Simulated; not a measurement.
# Simulated STM of Rh(332)

What would an STM show on Rh(332) at several biases?

Program: an electronic-structure code. Level of theory: plane-wave DFT, LDA, built-in PAW, in the first sound run; inputs show where later runs differ. Results are calculated unless marked as measured.

### Step 1. Starting point

The cell holds 23 atoms: 23 Rh. Cell: a = 2.687 Å, b = 12.603 Å, c = 25.912 Å, α = 90.0°, β = 90.0°, γ = 90.0°. Vacuum lies along c.

### Step 2. Relaxing the slab

The structure is relaxed first, because levels and dipoles at a surface follow the positions of the outer atoms.

Contents of input.yaml:

```yaml
crystal:
  lattice:
    - [2.68700577, 0.0, 0.0]
    - [0.0, 12.6031742, 0.0]
    - [0.0, 0.0, 25.9117899437]
  atoms:
    - { symbol: Rh, position: [0.5, 0.54545455, 0.3280360029] }
    - { symbol: Rh, position: [0.0, 0.72727273, 0.3436690935] }
    - { symbol: Rh, position: [0.5, 0.90909091, 0.3593021842] }
    - { symbol: Rh, position: [0.0, 0.09090909, 0.3749352748] }
    - { symbol: Rh, position: [0.5, 0.27272727, 0.3905683655] }
    - { symbol: Rh, position: [0.0, 0.45454545, 0.4062014561] }
    - { symbol: Rh, position: [0.5, 0.63636364, 0.4218345468] }
    - { symbol: Rh, position: [0.0, 0.81818182, 0.4374676374] }
    - { symbol: Rh, position: [0.5, 0.0, 0.4531007281] }
    - { symbol: Rh, position: [0.0, 0.18181818, 0.4687338187] }
    - { symbol: Rh, position: [0.5, 0.36363636, 0.4843669094] }
    - { symbol: Rh, position: [0.0, 0.54545455, 0.5] }
    - { symbol: Rh, position: [0.5, 0.72727273, 0.5156330906] }
    - { symbol: Rh, position: [0.0, 0.90909091, 0.5312661813] }
    - { symbol: Rh, position: [0.5, 0.09090909, 0.5468992719] }
    - { symbol: Rh, position: [0.0, 0.27272727, 0.5625323626] }
    - { symbol: Rh, position: [0.5, 0.45454545, 0.5781654532] }
    - { symbol: Rh, position: [0.0, 0.63636364, 0.5937985439] }
    - { symbol: Rh, position: [0.5, 0.81818182, 0.6094316345] }
    - { symbol: Rh, position: [0.0, 0.0, 0.6250647252] }
    - { symbol: Rh, position: [0.5, 0.18181818, 0.6406978158] }
    - { symbol: Rh, position: [0.0, 0.36363636, 0.6563309065] }
    - { symbol: Rh, position: [0.5, 0.54545455, 0.6719639971] }
kpoints:
  mp_grid: { grid: [10, 3, 1] }
hamiltonian:
  xc: lda
scf:
  occupations: { method: fermi_dirac, width: 0.1 }
  convergence: { dr2_threshold: 1.0e-08 }
efield:
  axis: 3
  dipole_correction: true
  ramp_position: 0.97
  ramp_width: 0.06
relax:
  f_tol: 0.015
  max_steps: 90
  constraints: [{ sites: [0, 1, 2, 3, 4, 5, 6] }]
output:
  write_potential: true
  write_density: true
  volumetric_format: npy
```

Launch:

```sh
dft run input.yaml --threads 4 --pin off --max-ram 12288MiB --backend cpu --events-out ev --progress --plain --runs-dir out
```

Numbers of over 12 decimals in the logs are rounded to 6 here.

The log of the run:

```text
Engine: dft, aarch64-unknown-linux-gnu
Pseudopotentials: kind: paw
Pseudopotential: Rh, paw, valence charge 17, recommended cutoff 420 eV (normal), Rh.paw
Functional definition: SPW92
  exchange = slater_x
  correlation = pw_c
Crystal: 23 atoms, lattice volume = 877.498 Å³
Basis set: ecut = 420 eV, 17213 PW (Γ)
Bands: 235, of which v1, the nominal top of the filled ones, is band 196 counted from 1 (195 counted from 0)
Symmetry: 2 space group operations
k-points: 12 of 30 (time reversal used)
Non-local potential: Rh, projectors of the file, l = 0: 3, l = 1: 2, l = 2: 2, l = 3: 1
PAW form: soft (Blöchl's): semilocal exchange-correlation on the pseudo side does not see the compensation charge
PAW frozen core: Rh, regenerated for the run's functional, and the local potential with it (the file was generated under x = pbe(κ = 0.804, μ = 0.219515), c = pbe(β = 0.066725))
PAW one-centre angular grid: Rh, 590 points (default); XC on 64 Gauss nodes
Initial density: superposition of atomic densities (neutral atoms: chi_scale 0, normalization atom), corrected by the library's trained network
Initial wavefunctions: pseudopotential atomic-orbital guess
Functional: x = slater, c = lda
SCF iter   1: F=—  HF=-144396.642877 eV  |F-HF|=—  |Δ(HF+E_count)|=         —  Δρ=8.29e-3  dr2=6.26e-1  ethr=1.77e-3  p=0.000 e·Å  D=5.94e-10 V/Å  ΔV_dip=-0.00 eV  dr2_dipole=8.08e-8  V_vac-E_F(+/−)=5.02/5.02 eV  ⟨swp⟩=8.1  Hψ=12999  notcnv=0  defer=72
efield: sawtooth ramp at fractional position 0.9700 (set: `efield.ramp_position`, or a place that a band, a saddle search or an elastic batch's reference lends), width 0.0600; the density the first Hamiltonian is built on has a dipole p = 0.000 e·Å; the dipole correction subtracts the counter field D = 5.94e-10 V/Å, which shifts the + side's vacuum level by -0.00 eV against the − side's; the planar-averaged density in the ramp window peaks in size at 5.6e-6 e/Å³
preconditioner: auto → LDOS  [metal: Δε(μ)=0.004 eV  Ē_g=5.371 eV  σ=0.100 eV  W_gap=0.01  n_scr=148 (ndim 8)  ℏωp=18.0 eV  f_vac=0.584  D(μ)=36.87/eV (n_scr^D=302)  β→1.0]
SCF iter   2: F=—  HF=-144396.644657 eV  |F-HF|=—  |Δ(HF+E_count)|=   1.78e-3  Δρ=7.13e-3  dr2=3.88e-1  ethr=1.60e-4  p=0.000 e·Å  D=2.24e-5 V/Å  ΔV_dip=-0.00 eV  dr2_dipole=1.10e-7  V_vac-E_F(+/−)=5.35/5.35 eV  ⟨swp⟩=2.2  Hψ=6091  notcnv=0  defer=122
SCF iter   3: F=—  HF=-144396.541267 eV  |F-HF|=—  |Δ(HF+E_count)|=   1.03e-1  Δρ=9.23e-4  dr2=1.08e-2  ethr=9.92e-5  p=-0.000 e·Å  D=-1.01e-6 V/Å  ΔV_dip=0.00 eV  dr2_dipole=4.78e-9  V_vac-E_F(+/−)=5.31/5.31 eV  ⟨swp⟩=3.2  Hψ=6157  notcnv=0  defer=122
SCF iter   4: F=—  HF=-144396.541055 eV  |F-HF|=—  |Δ(HF+E_count)|=   2.12e-4  Δρ=3.32e-4  dr2=3.91e-3  ethr=2.76e-6  p=0.000 e·Å  D=5.05e-6 V/Å  ΔV_dip=-0.00 eV  dr2_dipole=2.40e-7  V_vac-E_F(+/−)=5.34/5.34 eV  ⟨swp⟩=2.6  Hψ=4442  notcnv=0  defer=122
SCF iter   5: F=—  HF=-144396.540725 eV  |F-HF|=—  |Δ(HF+E_count)|=   3.30e-4  Δρ=1.49e-4  dr2=3.07e-4  ethr=1.00e-6  p=-0.000 e·Å  D=-3.06e-7 V/Å  ΔV_dip=0.00 eV  dr2_dipole=5.86e-9  V_vac-E_F(+/−)=5.35/5.35 eV  ⟨swp⟩=2.0  Hψ=3965  notcnv=0  defer=122
SCF iter   6: F=—  HF=-144396.540778 eV  |F-HF|=—  |Δ(HF+E_count)|=   5.26e-5  Δρ=5.20e-5  dr2=5.52e-5  ethr=7.85e-8  p=0.000 e·Å  D=1.92e-6 V/Å  ΔV_dip=-0.00 eV  dr2_dipole=3.08e-8  V_vac-E_F(+/−)=5.35/5.35 eV  ⟨swp⟩=2.2  Hψ=4115  notcnv=0  defer=122
SCF iter   7: F=—  HF=-144396.540776 eV  |F-HF|=—  |Δ(HF+E_count)|=   1.05e-6  Δρ=1.79e-5  dr2=3.91e-6  ethr=1.41e-8  p=0.000 e·Å  D=1.35e-7 V/Å  ΔV_dip=-0.00 eV  dr2_dipole=1.40e-11  V_vac-E_F(+/−)=5.36/5.36 eV  ⟨swp⟩=2.4  Hψ=4099  notcnv=0  defer=122
SCF iter   8: F=—  HF=-144396.540525 eV  |F-HF|=—  |Δ(HF+E_count)|=   2.52e-4  Δρ=5.74e-6  dr2=7.05e-7  ethr=1.00e-9  p=0.000 e·Å  D=9.48e-8 V/Å  ΔV_dip=-0.00 eV  dr2_dipole=3.40e-11  V_vac-E_F(+/−)=5.36/5.36 eV  ⟨swp⟩=2.3  Hψ=4229  notcnv=0  defer=99
SCF iter   9: F=—  HF=-144396.540525 eV  |F-HF|=—  |Δ(HF+E_count)|=   4.71e-7  Δρ=2.05e-6  dr2=8.46e-8  ethr=1.80e-10  p=0.000 e·Å  D=4.50e-8 V/Å  ΔV_dip=-0.00 eV  dr2_dipole=8.19e-14  V_vac-E_F(+/−)=5.36/5.36 eV  ⟨swp⟩=1.7  Hψ=3373  notcnv=0  defer=98
SCF iter  10: F=-144396.540525 eV  HF=-144396.540525 eV  |F-HF|=3.41e-9  |Δ(HF+E_count)|=   4.98e-8  Δρ=6.85e-7  dr2=4.27e-9  ethr=2.56e-12  p=-0.000 e·Å  D=-2.89e-8 V/Å  ΔV_dip=0.00 eV  dr2_dipole=3.25e-12  V_vac-E_F(+/−)=5.36/5.36 eV  ⟨swp⟩=8.4  Hψ=20817  notcnv=0
SCF 1 converged in 10 iterations: F = -144396.540525 eV  dr2 = 4.27e-9
  greatest PAW one-centre occupation: 1.000 electrons in one spin orbital (limit 2), on the Rh atom at site 12 (counted from 0), in its partial waves of l = 0
relax step   1: F+E_penalty+E_count = -144396.54052517 eV  Δ(F+E_penalty+E_count) = +0.000e0 eV  max|allowed force component| = 1.456e0 eV/Å  Δτ_max = 0.0000 Å  (10 SCF iters, accepted)
Initial density: handed on by an earlier stage of this run
Initial wavefunctions: those handed on with the density
iter 1 solved again at ethr=2.78e-3 eV; its pass at ethr=3.10e-3 eV (dr2=1.09e1 eV) is discarded
SCF iter   1: F=—  HF=-144397.114453 eV  |F-HF|=—  |Δ(HF+E_count)|=         —  Δρ=1.41e-2  dr2=9.51e0  ethr=2.78e-3  p=0.000 e·Å  D=1.67e-7 V/Å  ΔV_dip=-0.00 eV  dr2_dipole=3.07e0  V_vac-E_F(+/−)=5.33/5.33 eV  ⟨swp⟩=1.0  Hψ=9216  notcnv=0  defer=106
efield: sawtooth ramp at fractional position 0.9700 (set: `efield.ramp_position`, or a place that a band, a saddle search or an elastic batch's reference lends), width 0.0600; the density the first Hamiltonian is built on has a dipole p = 0.000 e·Å; the dipole correction subtracts the counter field D = 1.67e-7 V/Å, which shifts the + side's vacuum level by -0.00 eV against the − side's; the planar-averaged density in the ramp window peaks in size at 2.7e-6 e/Å³
preconditioner: auto → LDOS  [metal: Δε(μ)=0.006 eV  Ē_g=5.487 eV  σ=0.100 eV  W_gap=0.02  n_scr=148 (ndim 8)  ℏωp=18.0 eV  f_vac=0.588  D(μ)=37.10/eV (n_scr^D=302)  β→1.0]
SCF iter   2: F=—  HF=-144396.979224 eV  |F-HF|=—  |Δ(HF+E_count)|=   1.35e-1  Δρ=5.02e-3  dr2=2.09e-1  ethr=2.43e-3  p=-0.003 e·Å  D=-6.00e-4 V/Å  ΔV_dip=0.02 eV  dr2_dipole=1.22e-2  V_vac-E_F(+/−)=5.38/5.36 eV  ⟨swp⟩=2.0  Hψ=2773  notcnv=0  defer=106
SCF iter   3: F=—  HF=-144396.954636 eV  |F-HF|=—  |Δ(HF+E_count)|=   2.46e-2  Δρ=3.64e-3  dr2=1.55e-1  ethr=5.35e-5  p=0.016 e·Å  D=3.20e-3 V/Å  ΔV_dip=-0.08 eV  dr2_dipole=1.75e-2  V_vac-E_F(+/−)=5.28/5.36 eV  ⟨swp⟩=3.0  Hψ=6464  notcnv=0  defer=113
[...]
preconditioner: auto → LDOS  [metal: Δε(μ)=0.004 eV  Ē_g=5.570 eV  σ=0.100 eV  W_gap=0.01  n_scr=148 (ndim 8)  ℏωp=18.0 eV  f_vac=0.593  D(μ)=35.43/eV (n_scr^D=286)  β→1.0]
SCF iter   2: F=—  HF=-144397.078178 eV  |F-HF|=—  |Δ(HF+E_count)|=   2.99e-4  Δρ=2.91e-4  dr2=6.17e-4  ethr=1.39e-6  p=-0.000 e·Å  D=-1.64e-6 V/Å  ΔV_dip=0.00 eV  dr2_dipole=1.12e-5  V_vac-E_F(+/−)=5.35/5.35 eV  ⟨swp⟩=2.0  Hψ=4482  notcnv=0  defer=116
SCF iter   3: F=—  HF=-144397.078083 eV  |F-HF|=—  |Δ(HF+E_count)|=   9.51e-5  Δρ=1.36e-4  dr2=2.13e-4  ethr=1.58e-7  p=0.000 e·Å  D=1.66e-5 V/Å  ΔV_dip=-0.00 eV  dr2_dipole=7.41e-6  V_vac-E_F(+/−)=5.35/5.35 eV  ⟨swp⟩=2.9  Hψ=5949  notcnv=0  defer=116
SCF iter   4: F=—  HF=-144397.078043 eV  |F-HF|=—  |Δ(HF+E_count)|=   4.05e-5  Δρ=3.00e-5  dr2=1.23e-5  ethr=5.44e-8  p=0.000 e·Å  D=1.34e-5 V/Å  ΔV_dip=-0.00 eV  dr2_dipole=7.03e-9  V_vac-E_F(+/−)=5.35/5.35 eV  ⟨swp⟩=2.3  Hψ=4247  notcnv=0  defer=116
SCF iter   5: F=—  HF=-144397.077798 eV  |F-HF|=—  |Δ(HF+E_count)|=   2.44e-4  Δρ=1.13e-5  dr2=2.70e-6  ethr=3.14e-9  p=0.000 e·Å  D=1.13e-5 V/Å  ΔV_dip=-0.00 eV  dr2_dipole=2.82e-9  V_vac-E_F(+/−)=5.35/5.35 eV  ⟨swp⟩=2.4  Hψ=4732  notcnv=0  defer=116
SCF iter   6: F=—  HF=-144397.077800 eV  |F-HF|=—  |Δ(HF+E_count)|=   1.36e-6  Δρ=4.84e-6  dr2=4.23e-7  ethr=6.92e-10  p=0.000 e·Å  D=1.53e-5 V/Å  ΔV_dip=-0.00 eV  dr2_dipole=1.23e-10  V_vac-E_F(+/−)=5.35/5.35 eV  ⟨swp⟩=2.1  Hψ=3902  notcnv=0  defer=116
SCF iter   7: F=—  HF=-144397.077800 eV  |F-HF|=—  |Δ(HF+E_count)|=   3.03e-7  Δρ=1.56e-6  dr2=3.08e-8  ethr=1.08e-10  p=0.000 e·Å  D=1.59e-5 V/Å  ΔV_dip=-0.00 eV  dr2_dipole=2.95e-10  V_vac-E_F(+/−)=5.35/5.35 eV  ⟨swp⟩=1.8  Hψ=3431  notcnv=0  defer=116
SCF iter   8: F=-144397.077800 eV  HF=-144397.077800 eV  |F-HF|=5.38e-9  |Δ(HF+E_count)|=   4.34e-8  Δρ=4.82e-7  dr2=1.77e-9  ethr=2.56e-12  p=0.000 e·Å  D=1.64e-5 V/Å  ΔV_dip=-0.00 eV  dr2_dipole=5.94e-12  V_vac-E_F(+/−)=5.35/5.35 eV  ⟨swp⟩=9.4  Hψ=19311  notcnv=0
SCF 5 converged in 8 iterations: F = -144397.077800 eV  dr2 = 1.77e-9
relax step   5: F+E_penalty+E_count = -144397.07780000 eV  Δ(F+E_penalty+E_count) = -1.507e-3 eV  max|allowed force component| = 1.465e-2 eV/Å  Δτ_max = 0.0115 Å  (8 SCF iters, accepted)
NSCF: frozen V_eff on 12 k-points
the band table was solved once a step of the walk had ended and its energy, with any forces and stress, was formed, with the checks that follow a solve (11571 applications of the Hamiltonian). They found nothing against the state; the energy, forces and stress were not computed again (output.eigenvalues in the input reference)
WARN: The output density's exchange-correlation potential varies sharply where the density is thin. Do not read a vacuum level from v_tot or v_xc, or from such a field of the output density. On a cell that repeats whose density bears no net charge and no dipole along the vacuum's axis use v_es (v_loc + v_h of the components); under efield.dipole_correction with no amplitude use v_es + v_field, which holds any externa [...]
SCF converged after 8 iterations
Free energy (F): -144397.077800 eV
Harris-Foulkes:  -144397.077800 eV  (|F-HF|=5.38e-9)
Internal energy: -144395.902195 eV  (E = F + TS)
E sigma→0 (E₀):  -144396.489998 eV
Entropy (-TS):   -1.175605 eV (-51.113 meV/atom)
Fermi energy:    4.545259 eV
Dipole field:    D = 0.000018 V/Å  (p = 0.000087 e·Å, saw-weighted, corrected)
Work function:   Φ+ = 5.3452 eV   Φ− = 5.3456 eV
Levels:          The Fermi level and band energies are counted from a zero that moves with the ramp; work functions are not
--- Per-component energies (eV) ---
  E_band       = -8860.628966
  E_kinetic    = 13181.013702
  E_local      = -783783.818068  (includes V_loc(G=0)·N_el)
  E_nonlocal   = 8305.051084
  E_hartree    = 383064.645047
  E_xc         = -5060.057482
  E_vxc        = -6379.224646  (∫ρ·V_xc dr)
  E_paw        = -79674.675172  (= ΣΔE_a)
  E_vpaw       = -6312.955730  (= ΣTr[D̂ρ^β])
  E_aug_tail   = 0.017120  (compensation charges beyond the density's cutoff)
  E_efield     = 0.000000  (sawtooth field / dipole correction)
  E_vefield    = 0.000699  (∫n·V_field dr)
  E_ewald      = 319557.604483
  E_core_change = 14.317090  (= ΣΔE_core)
  E_smearing   = -1.175605  (= −TS)
  E_closure    = -0.000000  (closes the sum)
  Σ components = -144397.077800   (vs F -144397.077800, Δ=0.00e0)
--- Forces (eV/Å), atoms counted from 1 ---
  atom   1  Rh     0.00000000     0.64957490     1.32614452
  atom   2  Rh     0.00000000    -0.35140836     0.35918281
  atom   3  Rh     0.00000000    -0.22596304     0.09239503
  atom   4  Rh     0.00000000     0.00945322     0.01969795
  atom   5  Rh     0.00000000    -0.06431499    -0.11919810
  atom   6  Rh     0.00000000     0.00404945    -0.85200228
  atom   7  Rh     0.00000000    -0.01820128    -0.82620242
  atom   8  Rh     0.00000000    -0.00225104    -0.00428098
  atom   9  Rh     0.00000000     0.00103766     0.00314066
  atom  10  Rh     0.00000000    -0.00581838    -0.00316596
  atom  11  Rh     0.00000000    -0.00096087     0.01133780
  atom  12  Rh     0.00000000    -0.01217511    -0.00322453
  atom  13  Rh     0.00000000     0.00765533     0.00434437
  atom  14  Rh     0.00000000     0.00693330    -0.00069283
  atom  15  Rh     0.00000000    -0.00526587    -0.00257334
  atom  16  Rh     0.00000000     0.00649376     0.00615045
  atom  17  Rh     0.00000000    -0.00063749    -0.01465369
  atom  18  Rh     0.00000000     0.00691720    -0.00420499
  atom  19  Rh     0.00000000    -0.00429900    -0.00576890
  atom  20  Rh     0.00000000    -0.00123590    -0.00048597
  atom  21  Rh     0.00000000     0.00082494    -0.00332622
  atom  22  Rh     0.00000000     0.00156924     0.00548179
  atom  23  Rh     0.00000000    -0.00199684     0.01177184
  max |Σ_I F_I| component: 1.33e-4 eV/Å
--- Band table (eV; the first three rows and the last of 12) ---
  k-point 0: bands = [... 192 lower, 4.2018, 4.2536, 4.2839, 4.3484, 4.4675, 4.4979, 4.5149, 4.5199, ... 35 higher]
  k-point 1: bands = [... 192 lower, 4.0857, 4.2172, 4.2595, 4.2961, 4.3231, 4.4316, 4.5044, 4.5222, ... 35 higher]
  k-point 2: bands = [... 192 lower, 3.9578, 4.0095, 4.1100, 4.1324, 4.1832, 4.2546, 4.3335, 4.4867, ... 35 higher]
  k-point 11: bands = [... 192 lower, 5.0359, 5.0557, 5.0976, 5.1135, 5.1441, 5.1514, 5.2585, 5.2634, ... 35 higher]
--- Relaxed structure (5 steps of the walk, 5 accepted, 0 SCFs on fresh bases) ---
  F+E_penalty+E_count = -144397.07780000 eV   max|allowed force component| = 1.465e-2 eV/Å
  atoms:
    - { symbol: Rh, position: [0.5, 0.54545455, 0.3280360029] }
    - { symbol: Rh, position: [0.0, 0.727273, 0.343669] }
    - { symbol: Rh, position: [0.5, 0.909091, 0.3593021842] }
    - { symbol: Rh, position: [0.0, 0.09090909, 0.374935] }
    - { symbol: Rh, position: [0.5, 0.27272727, 0.390568] }
    - { symbol: Rh, position: [0.0, 0.454545, 0.406201] }
    - { symbol: Rh, position: [0.5, 0.63636364, 0.421835] }
    - { symbol: Rh, position: [0.0, 0.818460, 0.434669] }
    - { symbol: Rh, position: [0.5, -0.000274232, 0.450125] }
    - { symbol: Rh, position: [0.0, 0.182099, 0.465493] }
    - { symbol: Rh, position: [0.5, 0.364195, 0.481580] }
    - { symbol: Rh, position: [0.0, 0.546041, 0.497515] }
    - { symbol: Rh, position: [0.5, 0.727075, 0.511881] }
    - { symbol: Rh, position: [0.0, 0.908654, 0.526078] }
    - { symbol: Rh, position: [0.5, 0.090464, 0.541134] }
    - { symbol: Rh, position: [0.0, 0.270395, 0.556671] }
    - { symbol: Rh, position: [0.5, 0.452952, 0.572355] }
    - { symbol: Rh, position: [0.0, 0.639254, 0.590575] }
    - { symbol: Rh, position: [0.5, 0.820436, 0.602303] }
    - { symbol: Rh, position: [0.0, 0.000626907, 0.616652] }
    - { symbol: Rh, position: [0.5, 0.181670, 0.632061] }
    - { symbol: Rh, position: [0.0, 0.360334, 0.647128] }
    - { symbol: Rh, position: [0.5, 0.536029, 0.660647] }
```

Wall time 11 min (4 threads of Arm Neoverse V1, shared host); peak memory 4.2 GiB; 42 min of CPU time.

Step by step:

```csv
step,energy less that of the first step (eV),largest force component (eV/Å)
1,0.0000,1.4563
2,-0.3821,0.3997
3,-0.5328,0.0793
4,-0.5358,0.1226
5,-0.5373,0.0147
```

The run keeps the 2 symmetry operations that it works with, so distortions that break them were not tested.

The atoms that moved most (Å):

```csv
atom,dx,dy,dz,length
Rh23,0.000,-0.119,-0.293,0.316
Rh22,0.000,-0.042,-0.238,0.242
Rh21,0.000,-0.002,-0.224,0.224
Rh20,0.000,0.008,-0.218,0.218
Rh19,0.000,0.028,-0.185,0.187
Rh16,0.000,-0.029,-0.152,0.155
Rh17,0.000,-0.020,-0.151,0.152
Rh15,0.000,-0.006,-0.149,0.150
```

Final coordinates:

```cif
data_structure
_symmetry_space_group_name_H-M 'P 1'
_symmetry_Int_Tables_number 1
_cell_length_a 2.6870
_cell_length_b 12.6032
_cell_length_c 25.9118
_cell_angle_alpha 90.000
_cell_angle_beta 90.000
_cell_angle_gamma 90.000
_cell_volume 877.50
loop_
_atom_site_label
_atom_site_type_symbol
_atom_site_fract_x
_atom_site_fract_y
_atom_site_fract_z
_atom_site_occupancy
Rh1 Rh 0.50000 0.54545 0.32804 1
Rh2 Rh 0.00000 0.72727 0.34367 1
Rh3 Rh 0.50000 0.90909 0.35930 1
Rh4 Rh 0.00000 0.09091 0.37494 1
Rh5 Rh 0.50000 0.27273 0.39057 1
Rh6 Rh 0.00000 0.45455 0.40620 1
Rh7 Rh 0.50000 0.63636 0.42183 1
Rh8 Rh 0.00000 0.81846 0.43467 1
Rh9 Rh 0.50000 0.99973 0.45013 1
Rh10 Rh 0.00000 0.18210 0.46549 1
Rh11 Rh 0.50000 0.36419 0.48158 1
Rh12 Rh 0.00000 0.54604 0.49751 1
Rh13 Rh 0.50000 0.72708 0.51188 1
Rh14 Rh 0.00000 0.90865 0.52608 1
Rh15 Rh 0.50000 0.09046 0.54113 1
Rh16 Rh 0.00000 0.27040 0.55667 1
Rh17 Rh 0.50000 0.45295 0.57236 1
Rh18 Rh 0.00000 0.63925 0.59057 1
Rh19 Rh 0.50000 0.82044 0.60230 1
Rh20 Rh 0.00000 0.00063 0.61665 1
Rh21 Rh 0.50000 0.18167 0.63206 1
Rh22 Rh 0.00000 0.36033 0.64713 1
Rh23 Rh 0.50000 0.53603 0.66065 1
```

Numbers from this step:

| Quantity | Value |
| --- | --- |
| energy at zero smearing | -144396.4900 eV |
| work function, upper face | 5.345 eV |
| dipole along the normal | 8.69e-5 e·Å |

The relaxation took 5 steps and lowered the energy by 0.54 eV; the largest force on the free atoms ends at 0.015 eV/Å.

The work function of the upper face is 5.35 eV.

(Continued in part 2 of 3.)

[Logs are printed without paths, hosts, clocks, repeated set-up lines and the standing remarks that a program may print on its own settings, such as how far it seeks lower states.]

[Hosts, paths, dates, database ids (printed as entryN), source tags and the programs' standing remarks are cut or masked in the printed files.]
